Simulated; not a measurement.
# Calculated records

**Mo wire along [100], 24 atoms a period: bands along the axis**

The cell holds 24 atoms: 24 Mo. Cell: a = 16.280 Å, b = 16.280 Å, c = 3.106 Å, α = 90.0°, β = 90.0°, γ = 90.0°. Vacuum lies along a and b. The structure's axis is c.

```yaml
method: DFT PBE, plane waves, PAW; relaxation of a wire's period; PAW set soft_1 (and 1 further level or step)
program: unnamed code
settings_of_one_run: cutoff 420 eV, 1×1×26 k-mesh, Fermi-Dirac occupations, smearing width 0.05 eV, PAW set soft 1
cost: 2 runs, 6 min in all on 4 threads of Intel Xeon 6975P-C (Granite Rapids), shared host (the runs of this entry)
notes: Values taken over the cell’s volume include its vacuum.
cell_length_pbe: 3.106 Å
ballistic_conductance_by_band_crossings_a_lower_bound_pbe: 20 G₀
```

Under PBE the cell's length is 3.11 Å, and the bands cross the Fermi level 20 times between Γ and Z, which gives a perfect wire at least 20 G₀ (opposite crossings within one step of the path cancel in such a count). No spin was allowed, though thin wires with open d shells can turn magnetic.

[Logs are printed without paths, hosts, clocks, repeated set-up lines and the standing remarks that a program may print on its own settings, such as how far it seeks lower states.]

[Hosts, paths, dates, database ids (printed as entryN), source tags and the programs' standing remarks are cut or masked in the printed files.]
